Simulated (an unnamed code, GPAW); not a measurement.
# Geometry or basis: what sets the conductance of propane-1,3-diamine between two Ir chains

Wanted: T(E) of propane-1,3-diamine between two Ir chains at a relaxed geometry in two programs, beside the unrelaxed structure.

Method: unnamed-code plane waves; relaxation of the junction with the lead ends held; PAW set soft_1, in the first sound run; inputs show where later runs differ, in GPAW 26.7.0 and the unnamed code.

### 1. The starting structure

The cell holds 31 atoms: 16 Ir, 10 H, 2 N and 3 C. Its edges and angles: a = 10.000 Å, b = 9.000 Å, c = 42.980 Å, α = 90.0°, β = 90.0°, γ = 90.0°. Regions: left lead, 8 atoms (8 Ir); channel, 15 atoms (10 H, 2 N and 3 C); right lead, 8 atoms (8 Ir). Vacuum lies along a and b. The structure is stacked along c, and the current runs across the ab planes.

### 2. Relaxation

Transmission follows bond lengths closely, so the atoms between the held lead ends are relaxed first, from a slightly shaken start that lets symmetry break.

File input.yaml:

```yaml
crystal:
  lattice:
    - [10.0002806913, 0.0, 0.0]
    - [0.0, 9.0, 0.0]
    - [0.0, 0.0, 42.9796341197]
  atoms:
    - { symbol: Ir, position: [0.5, 0.5, 0.0267568588] }
    - { symbol: Ir, position: [0.5, 0.5, 0.0802705763] }
    - { symbol: Ir, position: [0.5, 0.5, 0.1337842938] }
    - { symbol: Ir, position: [0.5, 0.5, 0.1872980114] }
    - { symbol: Ir, position: [0.5, 0.5, 0.2408117289] }
    - { symbol: Ir, position: [0.5, 0.5, 0.2943254464] }
    - { symbol: Ir, position: [0.4988141294, 0.5008797163, 0.3482629425] }
    - { symbol: Ir, position: [0.4970836025, 0.5025588808, 0.4015309134] }
    - { symbol: H, position: [0.3361466317, 0.4104431268, 0.4433931659] }
    - { symbol: H, position: [0.3309841868, 0.5963838524, 0.4434214136] }
    - { symbol: "N", position: [0.393353459, 0.5022000324, 0.4429201899] }
    - { symbol: H, position: [0.5366695283, 0.4039547922, 0.4700147005] }
    - { symbol: H, position: [0.5411563115, 0.5960205422, 0.4701245576] }
    - { symbol: C, position: [0.4772082541, 0.5003218801, 0.4696323666] }
    - { symbol: H, position: [0.3241851025, 0.3974006572, 0.4991129776] }
    - { symbol: H, position: [0.3239500464, 0.6009657679, 0.5004403351] }
    - { symbol: C, position: [0.3883856448, 0.4976311086, 0.4994224596] }
    - { symbol: C, position: [0.4774212916, 0.5031215468, 0.5292919317] }
    - { symbol: H, position: [0.5439847327, 0.5990796725, 0.53062656] }
    - { symbol: H, position: [0.5358866928, 0.3948670991, 0.5294381834] }
    - { symbol: "N", position: [0.397062833, 0.4986311224, 0.557687459] }
    - { symbol: H, position: [0.3302769604, 0.5862658399, 0.5569176788] }
    - { symbol: H, position: [0.3363214483, 0.4118565606, 0.5569200697] }
    - { symbol: Ir, position: [0.5005433429, 0.4978414305, 0.5986611203] }
    - { symbol: Ir, position: [0.4966572047, 0.4998448188, 0.6516472761] }
    - { symbol: Ir, position: [0.5, 0.5, 0.7056745536] }
    - { symbol: Ir, position: [0.5, 0.5, 0.7591882711] }
    - { symbol: Ir, position: [0.5, 0.5, 0.8127019886] }
    - { symbol: Ir, position: [0.5, 0.5, 0.8662157062] }
    - { symbol: Ir, position: [0.5, 0.5, 0.9197294237] }
    - { symbol: Ir, position: [0.5, 0.5, 0.9732431412] }
kpoints:
  mp_grid: { grid: [1, 1, 2] }
hamiltonian:
  xc: pbe
  pseudopotentials: { kind: paw, paw: { folder: soft_1 } }
scf:
  occupations: { method: fermi_dirac, width: 0.1 }
relax:
  f_tol: 0.03
  max_steps: 80
  constraints: [{ sites: [0, 1, 2, 3, 4, 5, 25, 26, 27, 28, 29, 30] }]
```

Started as:

```sh
dft run input.yaml --threads 4 --pin off --max-ram 8192MiB --backend cpu --events-out ev --progress --plain --runs-dir out
```

Numbers of over 12 decimals in the logs are rounded to 6 here.

The program printed:

```text
Engine: dft, aarch64-unknown-linux-gnu
Pseudopotentials: kind: paw
Pseudopotential: Ir, paw, valence charge 17, recommended cutoff 420 eV (normal), soft_1/Ir.paw
Pseudopotential: H, paw, valence charge 1, recommended cutoff 420 eV (normal), soft_1/H.paw
Pseudopotential: N, paw, valence charge 5, recommended cutoff 420 eV (normal), soft_1/N.paw
Pseudopotential: C, paw, valence charge 4, recommended cutoff 420 eV (normal), soft_1/C.paw
Functional definition: PBE
  parameter kappa = 0.804
  parameter beta = 0.066725
  exchange = pbe_x(kappa = kappa, mu = beta*pi^2/3)
  correlation = pbe_c(beta = beta)
Crystal: 31 atoms, lattice volume = 3868.276 Å³
Basis set: ecut = 420 eV, 75693 PW (Γ), exchange–correlation on 144×128×576 points (8 copies of the dense FFT grid, shifted against one another)
Bands: 183, of which v1, the nominal top of the filled ones, is band 152 counted from 1 (151 counted from 0)
Symmetry: 1 space group operations
Space group: P1 (ITA 1), of the structure as read, at distance tolerance 1.6e-4 Å
k-points: 2
Non-local potential: Ir, projectors of the file, l = 0: 3, l = 1: 2, l = 2: 2, l = 3: 1
Non-local potential: H, projectors of the file, l = 0: 2, l = 1: 1
Non-local potential: N, projectors of the file, l = 0: 2, l = 1: 2, l = 2: 1
Non-local potential: C, projectors of the file, l = 0: 2, l = 1: 2, l = 2: 1
PAW form: soft (Blöchl's): semilocal exchange-correlation on the pseudo side does not see the compensation charge
PAW one-centre angular grid: Ir, 590 points (default); XC on 64 Gauss nodes
PAW one-centre angular grid: H, 110 points (default); XC on 64 Gauss nodes
PAW one-centre angular grid: N, 110 points (default); XC on 64 Gauss nodes
PAW one-centre angular grid: C, 110 points (default); XC on 64 Gauss nodes
Initial density: superposition of atomic densities (neutral atoms: chi_scale 0, normalization atom)
Initial wavefunctions: pseudopotential atomic-orbital guess
Functional: x = pbe(κ = 0.804, μ = 0.219515), c = pbe(β = 0.066725)
SCF iter   1: F=—  HF=-192620.644307 eV  |F-HF|=—  |Δ(HF+E_count)|=         —  Δρ=2.99e-2  dr2=3.80e1  ethr=3.10e-3  ⟨swp⟩=7.5  Hψ=1468  notcnv=0  defer=2
preconditioner: auto → LDOS  [metal: Δε(μ)=0.138 eV  Ē_g=5.132 eV  σ=0.100 eV  W_gap=0.33  n_scr=376 (ndim 8)  ℏωp=7.8 eV  f_vac=0.756  D(μ)=42.71/eV (n_scr^D=170)  β→1.0]
SCF iter   2: F=—  HF=-192614.986538 eV  |F-HF|=—  |Δ(HF+E_count)|=    5.66e0  Δρ=2.20e-2  dr2=2.22e1  ethr=3.10e-3  ⟨swp⟩=7.0  Hψ=1433  notcnv=0  defer=8
SCF iter   3: F=—  HF=-192609.935573 eV  |F-HF|=—  |Δ(HF+E_count)|=    5.05e0  Δρ=4.37e-3  dr2=1.19e0  ethr=3.10e-3  ⟨swp⟩=5.0  Hψ=907  notcnv=0  defer=3
SCF iter   4: F=—  HF=-192609.741314 eV  |F-HF|=—  |Δ(HF+E_count)|=   1.94e-1  Δρ=1.72e-3  dr2=1.82e-1  ethr=3.92e-4  ⟨swp⟩=3.5  Hψ=763  notcnv=0  defer=7
SCF iter   5: F=—  HF=-192609.719549 eV  |F-HF|=—  |Δ(HF+E_count)|=   2.18e-2  Δρ=6.46e-4  dr2=4.03e-2  ethr=5.97e-5  ⟨swp⟩=2.0  Hψ=569  notcnv=0  defer=7
SCF iter   6: F=—  HF=-192609.721107 eV  |F-HF|=—  |Δ(HF+E_count)|=   1.56e-3  Δρ=2.92e-4  dr2=6.35e-3  ethr=1.33e-5  ⟨swp⟩=2.0  Hψ=513  notcnv=0  defer=7
SCF iter   7: F=—  HF=-192609.722551 eV  |F-HF|=—  |Δ(HF+E_count)|=   1.44e-3  Δρ=1.23e-4  dr2=1.50e-3  ethr=2.09e-6  ⟨swp⟩=2.0  Hψ=523  notcnv=0  defer=7
SCF iter   8: F=—  HF=-192609.722545 eV  |F-HF|=—  |Δ(HF+E_count)|=   6.53e-6  Δρ=7.35e-5  dr2=5.86e-4  ethr=4.92e-7  ⟨swp⟩=1.5  Hψ=361  notcnv=0  defer=7
SCF iter   9: F=—  HF=-192609.722542 eV  |F-HF|=—  |Δ(HF+E_count)|=   2.62e-6  Δρ=3.03e-5  dr2=7.81e-5  ethr=1.93e-7  ⟨swp⟩=2.0  Hψ=391  notcnv=0  defer=7
SCF iter  10: F=-192609.722528 eV  HF=-192609.722542 eV  |F-HF|=1.40e-5  |Δ(HF+E_count)|=   2.84e-7  Δρ=1.50e-5  dr2=2.13e-5  ethr=7.40e-9  ⟨swp⟩=4.0  Hψ=1132  notcnv=0
SCF 1 converged in 10 iterations: F = -192609.722528 eV  dr2 = 2.13e-5
  greatest PAW one-centre occupation: 1.000 electrons in one spin orbital (limit 2), on the Ir atom at site 24 (counted from 0), in its partial waves of l = 0
relax step   1: F+E_penalty+E_count = -192609.72252766 eV  Δ(F+E_penalty+E_count) = +0.000e0 eV  max|allowed force component| = 2.395e0 eV/Å  Δτ_max = 0.0000 Å  (10 SCF iters, dr2 threshold 2.25e-5 eV, accepted)
Initial density: handed on by an earlier stage of this run
Initial wavefunctions: those handed on with the density
iter 1 solved again at ethr=3.90e-4 eV; its pass at ethr=3.10e-3 eV (dr2=1.18e0 eV) is discarded
SCF iter   1: F=—  HF=-192610.580516 eV  |F-HF|=—  |Δ(HF+E_count)|=         —  Δρ=6.69e-3  dr2=1.17e0  ethr=3.90e-4  ⟨swp⟩=2.0  Hψ=1328  notcnv=0  defer=4
preconditioner: auto → LDOS  [metal: Δε(μ)=0.012 eV  Ē_g=4.795 eV  σ=0.100 eV  W_gap=0.03  n_scr=376 (ndim 8)  ℏωp=7.8 eV  f_vac=0.776  D(μ)=54.61/eV (n_scr^D=280)  β→1.0]
SCF iter   2: F=—  HF=-192610.560809 eV  |F-HF|=—  |Δ(HF+E_count)|=   1.97e-2  Δρ=2.87e-3  dr2=4.26e-1  ethr=3.86e-4  ⟨swp⟩=2.0  Hψ=694  notcnv=0  defer=4
SCF iter   3: F=—  HF=-192610.487838 eV  |F-HF|=—  |Δ(HF+E_count)|=   7.30e-2  Δρ=1.24e-3  dr2=1.19e-1  ethr=1.40e-4  ⟨swp⟩=2.0  Hψ=700  notcnv=0  defer=4
SCF iter   4: F=—  HF=-192610.474156 eV  |F-HF|=—  |Δ(HF+E_count)|=   1.37e-2  Δρ=3.89e-4  dr2=1.35e-2  ethr=3.91e-5  ⟨swp⟩=2.0  Hψ=446  notcnv=0  defer=4
SCF iter   5: F=—  HF=-192610.474473 eV  |F-HF|=—  |Δ(HF+E_count)|=   3.17e-4  Δρ=1.97e-4  dr2=3.60e-3  ethr=4.44e-6  ⟨swp⟩=2.0  Hψ=530  notcnv=0  defer=4
SCF iter   6: F=—  HF=-192610.474298 eV  |F-HF|=—  |Δ(HF+E_count)|=   1.75e-4  Δρ=1.11e-4  dr2=1.26e-3  ethr=1.18e-6  ⟨swp⟩=2.0  Hψ=372  notcnv=0  defer=4
SCF iter   7: F=—  HF=-192610.474260 eV  |F-HF|=—  |Δ(HF+E_count)|=   3.76e-5  Δρ=5.47e-5  dr2=2.71e-4  ethr=4.15e-7  ⟨swp⟩=2.0  Hψ=366  notcnv=0  defer=4
SCF iter   8: F=-192610.474228 eV  HF=-192610.474253 eV  |F-HF|=2.42e-5  |Δ(HF+E_count)|=   7.75e-6  Δρ=2.21e-5  dr2=3.56e-5  ethr=3.29e-8  ⟨swp⟩=3.0  Hψ=1253  notcnv=0
SCF 2 converged in 8 iterations: F = -192610.474228 eV  dr2 = 3.56e-5
relax step   2: F+E_penalty+E_count = -192610.47422845 eV  Δ(F+E_penalty+E_count) = -7.517e-1 eV  max|allowed force component| = 1.241e0 eV/Å  Δτ_max = 0.1914 Å  (8 SCF iters, dr2 threshold 1.00e-4 eV, accepted)
SCF iter   1: F=—  HF=-192610.885761 eV  |F-HF|=—  |Δ(HF+E_count)|=         —  Δρ=4.25e-3  dr2=5.19e-1  ethr=1.52e-3  ⟨swp⟩=4.0  Hψ=795  notcnv=0  defer=4
preconditioner: auto → LDOS  [metal: Δε(μ)=0.022 eV  Ē_g=4.764 eV  σ=0.100 eV  W_gap=0.06  n_scr=376 (ndim 8)  ℏωp=7.8 eV  f_vac=0.776  D(μ)=52.36/eV (n_scr^D=264)  β→1.0]
SCF iter   2: F=—  HF=-192610.851432 eV  |F-HF|=—  |Δ(HF+E_count)|=   3.43e-2  Δρ=1.97e-3  dr2=1.66e-1  ethr=1.71e-4  ⟨swp⟩=2.0  Hψ=782  notcnv=0  defer=4
[...]
relax step   8: F+E_penalty+E_count = -192611.75967187 eV  Δ(F+E_penalty+E_count) = -9.670e-2 eV  max|allowed force component| = 1.178e-1 eV/Å  Δτ_max = 0.2000 Å  (9 SCF iters, dr2 threshold 1.97e-5 eV, accepted)
relax step   9: F+E_penalty+E_count = -192611.79546364 eV  Δ(F+E_penalty+E_count) = -3.579e-2 eV  max|allowed force component| = 8.268e-2 eV/Å  Δτ_max = 0.1933 Å  (10 SCF iters, dr2 threshold 4.71e-6 eV, accepted)
relax step  10: F+E_penalty+E_count = -192611.80463952 eV  Δ(F+E_penalty+E_count) = -9.176e-3 eV  max|allowed force component| = 1.090e-1 eV/Å  Δτ_max = 0.0846 Å  (9 SCF iters, dr2 threshold 2.32e-6 eV, accepted)
relax step  11: F+E_penalty+E_count = -192611.80077863 eV  Δ(F+E_penalty+E_count) = +3.861e-3 eV  max|allowed force component| = 3.019e-1 eV/Å  Δτ_max = 0.1920 Å  (10 SCF iters, dr2 threshold 5.85e-6 eV, rejected (line search))
relax step  12: F+E_penalty+E_count = -192611.81396905 eV  Δ(F+E_penalty+E_count) = -9.330e-3 eV  max|allowed force component| = 2.319e-2 eV/Å  Δτ_max = 0.0946 Å  (11 SCF iters, accepted)
relax step  13: F+E_penalty+E_count = -192611.81881205 eV  Δ(F+E_penalty+E_count) = -4.843e-3 eV  max|allowed force component| = 5.245e-2 eV/Å  Δτ_max = 0.0967 Å  (11 SCF iters, accepted)
relax step  14: F+E_penalty+E_count = -192611.82000198 eV  Δ(F+E_penalty+E_count) = -1.190e-3 eV  max|allowed force component| = 8.403e-2 eV/Å  Δτ_max = 0.1466 Å  (11 SCF iters, accepted)
relax step  15: F+E_penalty+E_count = -192611.82158776 eV  Δ(F+E_penalty+E_count) = -1.586e-3 eV  max|allowed force component| = 1.523e-2 eV/Å  Δτ_max = 0.0301 Å  (7 SCF iters, dr2 threshold 7.06e-6 eV, accepted)
iter 1 solved again at ethr=1.13e-9 eV; its pass at ethr=3.10e-3 eV (dr2=3.43e-6 eV) is discarded
SCF iter   1: F=—  HF=-192611.821572 eV  |F-HF|=—  |Δ(HF+E_count)|=         —  Δρ=6.42e-6  dr2=3.43e-6  ethr=1.13e-9  ⟨swp⟩=1.0  Hψ=860  notcnv=0  defer=3
preconditioner: auto → LDOS  [metal: Δε(μ)=0.032 eV  Ē_g=4.722 eV  σ=0.100 eV  W_gap=0.08  n_scr=376 (ndim 8)  ℏωp=7.8 eV  f_vac=0.775  D(μ)=49.55/eV (n_scr^D=232)  β→1.0]
SCF iter   2: F=—  HF=-192611.821591 eV  |F-HF|=—  |Δ(HF+E_count)|=   1.83e-5  Δρ=6.00e-6  dr2=2.16e-6  ethr=1.13e-9  ⟨swp⟩=2.0  Hψ=522  notcnv=0  defer=3
SCF iter   3: F=—  HF=-192611.821591 eV  |F-HF|=—  |Δ(HF+E_count)|=   1.72e-7  Δρ=3.35e-6  dr2=9.12e-7  ethr=7.10e-10  ⟨swp⟩=2.0  Hψ=447  notcnv=0  defer=3
SCF iter   4: F=—  HF=-192611.821591 eV  |F-HF|=—  |Δ(HF+E_count)|=   1.09e-8  Δρ=1.56e-6  dr2=1.86e-7  ethr=3.00e-10  ⟨swp⟩=1.0  Hψ=363  notcnv=0  defer=3
SCF iter   5: F=-192611.821591 eV  HF=-192611.821591 eV  |F-HF|=7.97e-9  |Δ(HF+E_count)|=   1.08e-8  Δρ=3.68e-7  dr2=1.01e-8  ethr=3.29e-11  ⟨swp⟩=4.0  Hψ=1099  notcnv=0
SCF 16 converged in 5 iterations: F = -192611.821591 eV  dr2 = 1.01e-8
relax step  16: F+E_penalty+E_count = -192611.82159056 eV  Δ(F+E_penalty+E_count) = -2.806e-6 eV  max|allowed force component| = 1.515e-2 eV/Å  Δτ_max = 0.0000 Å  (5 SCF iters, accepted)
SCF converged after 5 iterations
Free energy (F): -192611.821591 eV
Harris-Foulkes:  -192611.821591 eV  (|F-HF|=7.97e-9)
Internal energy: -192610.241622 eV  (E = F + TS)
E sigma→0 (E₀):  -192611.031606 eV
Entropy (-TS):   -1.579968 eV (-50.967 meV/atom)
Fermi energy:    -3.065507 eV
--- Per-component energies (eV) ---
  E_band       = -9114.444055
  E_kinetic    = 9264.146754
  E_local      = -95160.015063  (includes V_loc(G=0)·N_el)
  E_nonlocal   = 3228.964805
  E_hartree    = 41295.399171
  E_xc         = -3964.393080
  E_vxc        = -4448.743020  (∫ρ·V_xc dr)
  E_paw        = -148821.954753  (= ΣΔE_a)
  E_vpaw       = -4589.597332  (= ΣTr[D̂ρ^β])
  E_aug_tail   = -0.003152  (compensation charges beyond the density's cutoff)
  E_ewald      = 1547.613695
  E_smearing   = -1.579968  (= −TS)
  E_closure    = -0.000000  (closes the sum)
  Σ components = -192611.821591   (vs F -192611.821591, Δ=0.00e0)
--- Forces (eV/Å), atoms counted from 1 ---
  atom   1  Ir     0.03260285     0.00039976    -0.04299192
  atom   2  Ir     0.01814006    -0.00045058    -0.10455271
  atom   3  Ir    -0.01091041     0.00047879     0.02203721
  atom   4  Ir    -0.00566746    -0.00033925     0.26858535
  atom   5  Ir    -0.54436204    -0.00165327    -0.22874645
  atom   6  Ir     0.50856139     0.00238283     0.48481303
  atom   7  Ir     0.00553142     0.00117820     0.00308765
  atom   8  Ir    -0.00982338    -0.00421597    -0.00110065
  atom   9  H      0.00466509     0.00146653    -0.00262156
  atom  10  H      0.00250055    -0.00153092    -0.00099998
  atom  11  N      0.00526902     0.00283433     0.00518424
  atom  12  H     -0.00092061     0.00044454     0.00098298
  atom  13  H     -0.00092685    -0.00020205     0.00112490
  atom  14  C     -0.00589346     0.00002449    -0.00946852
  atom  15  H      0.00039365    -0.00023373    -0.00005470
  atom  16  H      0.00025643    -0.00009157    -0.00001822
  atom  17  C      0.00141789    -0.00001010     0.00128623
  atom  18  C     -0.00108611     0.00012323     0.00459884
  atom  19  H     -0.00083791    -0.00067493    -0.00077834
  atom  20  H     -0.00117214     0.00057179    -0.00046653
  atom  21  N      0.00145310     0.00008870    -0.00075990
  atom  22  H      0.00188220    -0.00017767     0.00033125
  atom  23  H      0.00149399     0.00008477     0.00056160
  atom  24  Ir    -0.00554386     0.00030876     0.01401696
  atom  25  Ir     0.00153956    -0.00040942    -0.01514671
  atom  26  Ir     0.51192809    -0.00163310    -0.48520210
  atom  27  Ir    -0.54456076     0.00132821     0.22892468
  atom  28  Ir    -0.00561507     0.00030576    -0.26764509
  atom  29  Ir    -0.01074586    -0.00045180    -0.02233907
  atom  30  Ir     0.01784380     0.00045527     0.10394325
  atom  31  Ir     0.03265418    -0.00039956     0.04343000
  max |Σ_I F_I| component: 6.73e-5 eV/Å
--- Relaxed structure (16 steps of the walk, 15 accepted, 0 SCFs on fresh bases) ---
  F+E_penalty+E_count = -192611.82159056 eV   max|allowed force component| = 1.515e-2 eV/Å
  atoms:
    - { symbol: Ir, position: [0.500000, 0.5, 0.026757] }
    - { symbol: Ir, position: [0.500000, 0.5, 0.080271] }
    - { symbol: Ir, position: [0.500000, 0.5, 0.133784] }
    - { symbol: Ir, position: [0.500000, 0.5, 0.187298] }
    - { symbol: Ir, position: [0.500000, 0.5, 0.240812] }
    - { symbol: Ir, position: [0.500000, 0.5, 0.294325] }
    - { symbol: Ir, position: [0.362235, 0.499566, 0.337561] }
    - { symbol: Ir, position: [0.418711, 0.500207, 0.388515] }
    - { symbol: H, position: [0.288120, 0.409627, 0.439279] }
    - { symbol: H, position: [0.289078, 0.591566, 0.439297] }
    - { symbol: N, position: [0.350291, 0.500192, 0.439810] }
    - { symbol: H, position: [0.495331, 0.401092, 0.468678] }
    - { symbol: H, position: [0.496485, 0.597228, 0.468670] }
    - { symbol: C, position: [0.430676, 0.499635, 0.469469] }
    - { symbol: H, position: [0.280281, 0.402516, 0.499987] }
    - { symbol: H, position: [0.281358, 0.598936, 0.499965] }
    - { symbol: C, position: [0.346751, 0.500279, 0.499974] }
    - { symbol: C, position: [0.430701, 0.499800, 0.530479] }
    - { symbol: H, position: [0.496389, 0.597498, 0.531263] }
    - { symbol: H, position: [0.495492, 0.401364, 0.531264] }
    - { symbol: N, position: [0.350392, 0.500258, 0.560140] }
    - { symbol: H, position: [0.289081, 0.591539, 0.560671] }
    - { symbol: H, position: [0.288341, 0.409600, 0.560684] }
    - { symbol: Ir, position: [0.418660, 0.500038, 0.611452] }
    - { symbol: Ir, position: [0.362331, 0.500408, 0.662427] }
    - { symbol: Ir, position: [0.500000, 0.5, 0.7056745536] }
    - { symbol: Ir, position: [0.500000, 0.5, 0.7591882711] }
    - { symbol: Ir, position: [0.500000, 0.5, 0.8127019886] }
    - { symbol: Ir, position: [0.500000, 0.5, 0.8662157062] }
    - { symbol: Ir, position: [0.500000, 0.5, 0.9197294237] }
    - { symbol: Ir, position: [0.500000, 0.5, 0.973243] }
```

It took 7.3 min on 4 threads of Arm Neoverse V1, shared host; peak memory 6.2 GiB; 28 min of CPU time.

The steps of the relaxation:

| step | energy less that of the first step (eV) | largest force component (eV/Å) |
| --- | --- | --- |
| 1 | 0.0000 | 2.3948 |
| 2 | -0.7517 | 1.2409 |
| 3 | -1.1029 | 0.6043 |
| 4 | -1.3369 | 0.4229 |
| 5 | -1.5617 | 0.3573 |
| 6 | -1.7696 | 0.2909 |
| 7 | -1.9404 | 0.2022 |
| 8 | -2.0371 | 0.1178 |
| 9 | -2.0729 | 0.0827 |
| 10 | -2.0821 | 0.1090 |
| 11 | -2.0783 | 0.3019 |
| 12 | -2.0914 | 0.0232 |
| 13 | -2.0963 | 0.0524 |
| 14 | -2.0975 | 0.0840 |
| 15 | -2.0991 | 0.0152 |
| 16 | -2.0991 | 0.0151 |

Relaxation step 11 was tried and not accepted.

The atoms that moved most (Å):

| atom | dx | dy | dz | length |
| --- | --- | --- | --- | --- |
| Ir7 | -1.366 | -0.012 | -0.460 | 1.441 |
| Ir25 | -1.343 | 0.005 | 0.463 | 1.421 |
| Ir24 | -0.819 | 0.020 | 0.550 | 0.986 |
| Ir8 | -0.784 | -0.021 | -0.559 | 0.963 |
| H9 | -0.480 | -0.007 | -0.177 | 0.512 |
| H23 | -0.480 | -0.020 | 0.162 | 0.507 |
| N21 | -0.467 | 0.015 | 0.105 | 0.479 |
| H19 | -0.476 | -0.014 | 0.027 | 0.477 |

This step gave:

| Property | Result |
| --- | --- |
| free energy | -192611.8216 eV |
| smearing term TS | 1.580 eV |
| symmetry operations | 1 |

The relaxation lowered the energy of the cell by 2.10 eV.

(Part 1 of 4 ends here.)

[Logs are printed without paths, hosts, clocks, repeated set-up lines and the standing remarks that a program may print on its own settings, such as how far it seeks lower states.]

[Hosts, paths, dates, database ids (printed as entryN), source tags and the programs' standing remarks are cut or masked in the printed files.]
